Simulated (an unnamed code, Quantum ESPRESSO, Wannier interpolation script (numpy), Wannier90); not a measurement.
# Spin Hall response of 1T MoF2 monolayer

How well does 1T MoF2 monolayer turn a charge current into a spin current?

Calculated with the unnamed code; PBE with U = 2 eV on Mo, plane waves, spinors with spin–orbit coupling; Wannier interpolation.

Report form: the programs' logs are mostly left out.

## (1) The starting structure

The cell holds 3 atoms: 1 Mo and 2 F. Its edges and angles: a = 2.895 Å, b = 2.895 Å, c = 15.430 Å, α = 90.0°, β = 90.0°, γ = 120.0°. own sheet built from covalent radii, 13 A of vacuum; start for a relaxation. Vacuum lies along c.

 

## (2) Coarse relaxation

The built sheet is only a guess, so atoms and in-plane cell are relaxed first, cheaply: no spin–orbit coupling and a coarse mesh. The height of the cell is held.

The input, input.yaml:

```yaml
crystal:
  lattice:
    - [2.89492, 0.0, 0.0]
    - [-1.44746, 2.507074, 0.0]
    - [0.0, 0.0, 15.43]
  atoms:
    - { symbol: Mo, position: [0.0, 0.0, 0.5], spin: 2.0 }
    - { symbol: F, position: [0.33333333, 0.66666667, 0.57890393] }
    - { symbol: F, position: [0.66666667, 0.33333333, 0.42109607] }
magnetization:
  spin_polarized: true
kpoints:
  mp_grid: { grid: [7, 7, 1] }
scf:
  occupations: { method: fermi_dirac, width: 0.05 }
  max_iter: 100
hamiltonian:
  xc: pbe
  hubbard: { sites: [{ species: Mo, l: d, u_eff: 2.0 }] }
relax:
  adjacent_minimum: "off"
  f_tol: 0.05
  max_steps: 40
  cell: { fix: [c, alpha, beta] }
```

On the command line:

```
> dft run input.yaml --threads 4 --pin off --max-ram 10240MiB --backend cpu --events-out ev --progress --plain --runs-dir out
```

Elapsed: 8.9 s, on 4 threads of Arm Neoverse V1, shared host; peak memory 0.4 GiB; 31 s of CPU time.

Step by step:

```tsv
step	energy less that of the first step (eV)	largest force component (eV/Å)	pressure (GPa)	volume (Å³)
1	0.0000	3.8578	7.12	111.99
2	-0.8523	0.7106	0.51	107.88
3	-0.8988	0.1102	0.67	102.85
4	-0.9048	0.0537	0.16	104.82
5	-0.9049	0.0040	0.02	104.85
6*	-0.8987	0.0045	-0.11	104.85
7	-0.8992	0.0003	0.00	104.62
8*	-0.8988	0.0003	0.00	104.62
```

Relaxation steps marked * repeat the geometry before them on a plane-wave basis chosen anew for their cell, so energy and pressure can jump there.

Forces are held to the 12 operations that the run works with; a distortion that breaks them can't arise in this run.

```tsv
cell as run	before	after	change
a (Å)	2.895	2.798	-3.3 %
b (Å)	2.895	2.798	-3.3 %
```

The atoms that moved most (Å, along periodic axes as changes of fractional coordinates times the final cell, across vacuum about the mean position):

```tsv
atom	dx	dy	dz	length
F3	0.000	0.000	-0.252	0.252
F2	0.000	0.000	0.252	0.252
```

The relaxed structure:

```xyz
3
Lattice="2.7981 0.0000 0.0000 -1.3991 2.4232 0.0000 0.0000 0.0000 15.4300" Properties=species:S:1:pos:R:3
Mo    0.0000    0.0000    7.7150
F     0.0000    1.6155    9.1849
F     1.3991    0.8077    6.2451
```

## (3) Relaxation

A finer mesh and a tighter force limit carry the relaxation on; a new start also renews the basis for the changed cell.

input.yaml, the sections that differ from step 2:

```yaml
crystal:
  lattice:
    - [2.7981081461, 0.0, 0.0]
    - [-1.399054073, 2.423232737, 0.0]
    - [0.0, 0.0, 15.43]
  atoms:
    - { symbol: Mo, position: [0.0, 0.0, 0.5], spin: 2.0 }
    - { symbol: F, position: [0.3333333333, 0.6666666667, 0.5952639598] }
    - { symbol: F, position: [0.6666666667, 0.3333333333, 0.4047360402] }
kpoints:
  mp_grid: { grid: [10, 10, 1] }
relax:
  adjacent_minimum: "off"
  f_tol: 0.01
  max_steps: 60
  cell: { fix: [c, alpha, beta] }
# magnetization, scf, hamiltonian: as in step 2
```

Wall time 6.9 s (4 threads); peak memory 0.42 GiB; 25 s of CPU time.

Relaxation path:

```tsv
step	energy less that of the first step (eV)	largest force component (eV/Å)	pressure (GPa)	volume (Å³)
1	0.0000	0.0400	-0.06	104.62
2	-0.0011	0.0327	0.06	103.97
3	-0.0009	0.0002	0.00	104.27
4*	-0.0003	0.0002	-0.01	104.27
```

Relaxation steps marked * repeat the geometry before them on a plane-wave basis chosen anew for their cell, so energy and pressure can jump there.

The run keeps the 12 symmetry operations that it works with, so distortions that break them were not tested.

```tsv
cell as run	before	after	change
a (Å)	2.798	2.793	-0.2 %
b (Å)	2.798	2.793	-0.2 %
```

The relaxed structure:

```xyz
3
Lattice="2.7933 0.0000 0.0000 -1.3967 2.4191 0.0000 0.0000 0.0000 15.4300" Properties=species:S:1:pos:R:3
Mo    0.0000    0.0000    7.7150
F     0.0000    1.6127    9.1888
F     1.3967    0.8064    6.2412
```

The net moment goes from 0.20 to 0.00 μB between the two meshes, so the state isn't converged in the mesh.

The relaxations use PAW potentials, the runs below norm-conserving ones.

## (4) SCF on spinors

Without spin–orbit coupling the anomalous Hall conductivity of a collinear magnet vanishes, so the run uses two-component states. It also sets the energy scale for the windows of the Wannier step. With the coupling on, the direction of the moments lowers the symmetry and decides which components may be finite. A path through the zone is solved too, as a test for the model.

Starting order: parallel moments, majority spin along (0.00, 0.00, 1.00).

The input, input.yaml:

```yaml
crystal:
  lattice:
    - [2.793346528, 0.0, 0.0]
    - [-1.396673264, 2.4191090549, 0.0]
    - [0.0, 0.0, 15.43]
  atoms:
    - { symbol: Mo, position: [0.0, 0.0, 0.5], spin: 2.0, spin_axis: [0.0, 0.0, 1.0] }
    - { symbol: F, position: [0.3333333333, 0.6666666667, 0.5955154622] }
    - { symbol: F, position: [0.6666666667, 0.3333333333, 0.4044845378] }
kpoints:
  mp_grid: { grid: [9, 9, 1] }
  band_path:
    path:
      - [0.0, 0.0, 0.0]
      - [0.5, 0.0, 0.0]
      - [0.3333333333, 0.3333333333, 0.0]
      - [0.0, 0.0, 0.0]
    npoints: 15
scf:
  occupations: { method: fermi_dirac, width: 0.05 }
  n_extra_bands: 10
  max_iter: 120
hamiltonian:
  xc: pbe
  pseudopotentials: { kind: nc_fr }
  hubbard: { sites: [{ species: Mo, l: d, u_eff: 2.0 }] }
magnetization:
  noncollinear: true
  spin_orbit: true
basis:
  ecutwfc: 910.0
output:
  write_bands: true
  eigenvalues: true
checkpoint:
  write: ck
```

The job ended after 43 s (4 threads; peak memory 1.5 GiB).

Read from the output:

| Quantity | Value |
| --- | --- |
| Fermi energy | 0.8289 eV |
| magnetization | 0.1634 μB |

Spin moment about the atom, smooth weight 0.5 Å wide by atom:

```tsv
atom	x (μB)	y (μB)	z (μB)	size
Mo1	0.000	0.000	0.119	0.119
F2	0.000	0.000	0.018	0.018
F3	0.000	0.000	0.018	0.018
```

The largest moment falls to 0.12 μB, under the 0.15 μB that was set as the limit, so the next steps treat the state as non-magnetic and average over time reversal.

The cutoff lies under the one recommended for these potentials, to save time; total energies need not be converged at it.

## (5) Topological invariants

The run restarts from the converged density, follows the filled states over planes of the zone, and reads parities where the symmetry of the state allows it.

input.yaml, the sections that differ from step 4:

```yaml
kpoints:
  mp_grid: { grid: [9, 9, 1] }
checkpoint:
  read: ck
output:
  topological_invariants: true
# crystal, scf, hamiltonian, magnetization, basis: as in step 4
```

Wall time 40 s (4 threads); peak memory 1.8 GiB; 2.5 min of CPU time.

Planes of the zone:

```tsv
normal	place	result
b3	centre	Chern number 0
```

All planes carry Chern number 0, so the filled bands give no quantised Hall current. But these bands overlap the next ones in energy by 2.65 eV, so the system conducts: the index belongs to the lowest 28 bands, and no quantised response follows.

## (6) The Wannier set

The dense sums are done on a tight-binding model made from this coarse mesh. The frozen window covers the Fermi energy, where the model has to be best; the outer window reaches high to give the trial orbitals states to project on.

Trial orbitals: Mo 5s, Mo 4d, F 2s and F 2p (28 spinor functions). The windows are counted from the Fermi energy of the run before: outer to 16.3 eV above it, frozen to 1.8 eV.

input.yaml, as its differences from that of step 5:

```diff
@@ -26,3 +26,12 @@
   read: ck
+  post_process_only: true
 output:
-  topological_invariants: true
+  wannier:
+    kmesh: [6, 6, 1]
+    projections:
+      - { species: Mo, l: s, shell: 5 }
+      - { species: Mo, l: d, shell: 4 }
+      - { species: F, l: s, shell: 2 }
+      - { species: F, l: p, shell: 2 }
+    seedname: w
+    disentanglement: { window: [-25.2, 17.14], frozen_window: [-25.2, 2.6] }
```

The job ended after 71 s (4 threads; peak memory 1.5 GiB).

The run warns that some states missed the solver's threshold; the test on the path below shows whether that reached the model.

The run wrote the overlaps, projections and energies for the next step.

## (7) Sums over the zone

The spin Berry curvature peaks sharply where spin–orbit coupling splits states near the Fermi energy, so the sum is repeated on finer meshes, and a temperature smooths the occupation step.

A script picks the subspace from the projections, lowers the spread by a short descent, and takes spin and orbital operators from the orthonormalised projections. Pairs of states closer than 0.02 eV are damped in the spin and orbital sums (the key broadening serves the optics alone). Meshes are rounded to multiples of the Wannier mesh, and the results are averaged over the point group, which imposes its zeros and equalities. The tops of the windows are set anew from the energies on the Wannier mesh. The cell holds 15.4 Å along the normal, vacuum included. Logs give S/cm of that cell; tables and results give the sheet's conductance, and components with a current or field along the normal have no meaning. The axis is that of the majority spin, which the programs print as a positive magnetization.

The input, berry.in:

```
seed = w
model = projections
fermi_energy = 0.82886
temperature = 100
threads = 4
electrons = 20
meshes = 66 66 1  144 144 1  216 216 1
reduce_mesh = true
outer_window = -25.2 16.47
frozen_window = -25.2 2.85
subspace_iterations = 15
spread_steps = 150
start = atomic
broadening = 0.1
bands_file = bands.tsv
path = 0 0 0  0.5 0 -0  0.33333333 0.33333333 0  0 0 0
check_window = 1.5
```

On the command line:

```
> python berry.py berry.in
```

It took 11 s on 4 threads; peak memory 0.15 GiB.

The model misses the run's bands near the Fermi energy by more than 50 meV r.m.s. or 400 meV, so its sums are not taken as properties.

This step gave:

| Item | Value |
| --- | --- |
| least singular value of the projections | 0.2127 |
| miss along the path near the Fermi energy, r.m.s. | 0.05354 eV |
| miss along the path near the Fermi energy, largest | 0.2166 eV |

## (8) What came out

* Hall conductivities: none obtained

No Hall value is taken from this chain: the model missed its limits, as told above.

[Logs and program files are shortened in this print: banners, set-up blocks, solver, clock and traceback lines can be left out without a mark of their own.]

[Logs are printed without paths, hosts, clocks, repeated set-up lines and the standing remarks that a program may print on its own settings, such as how far it seeks lower states.]

[Hosts, paths, dates, database ids (printed as entryN), source tags and the programs' standing remarks are cut or masked in the printed files.]

[Where a cell is said to come from a database of computed structures, the database is the Materials Project.]

[Lattice constants of own cells that a recipe calls measured were typed without a cited source.]

[This study's Quantum ESPRESSO runs used version 7.5.]
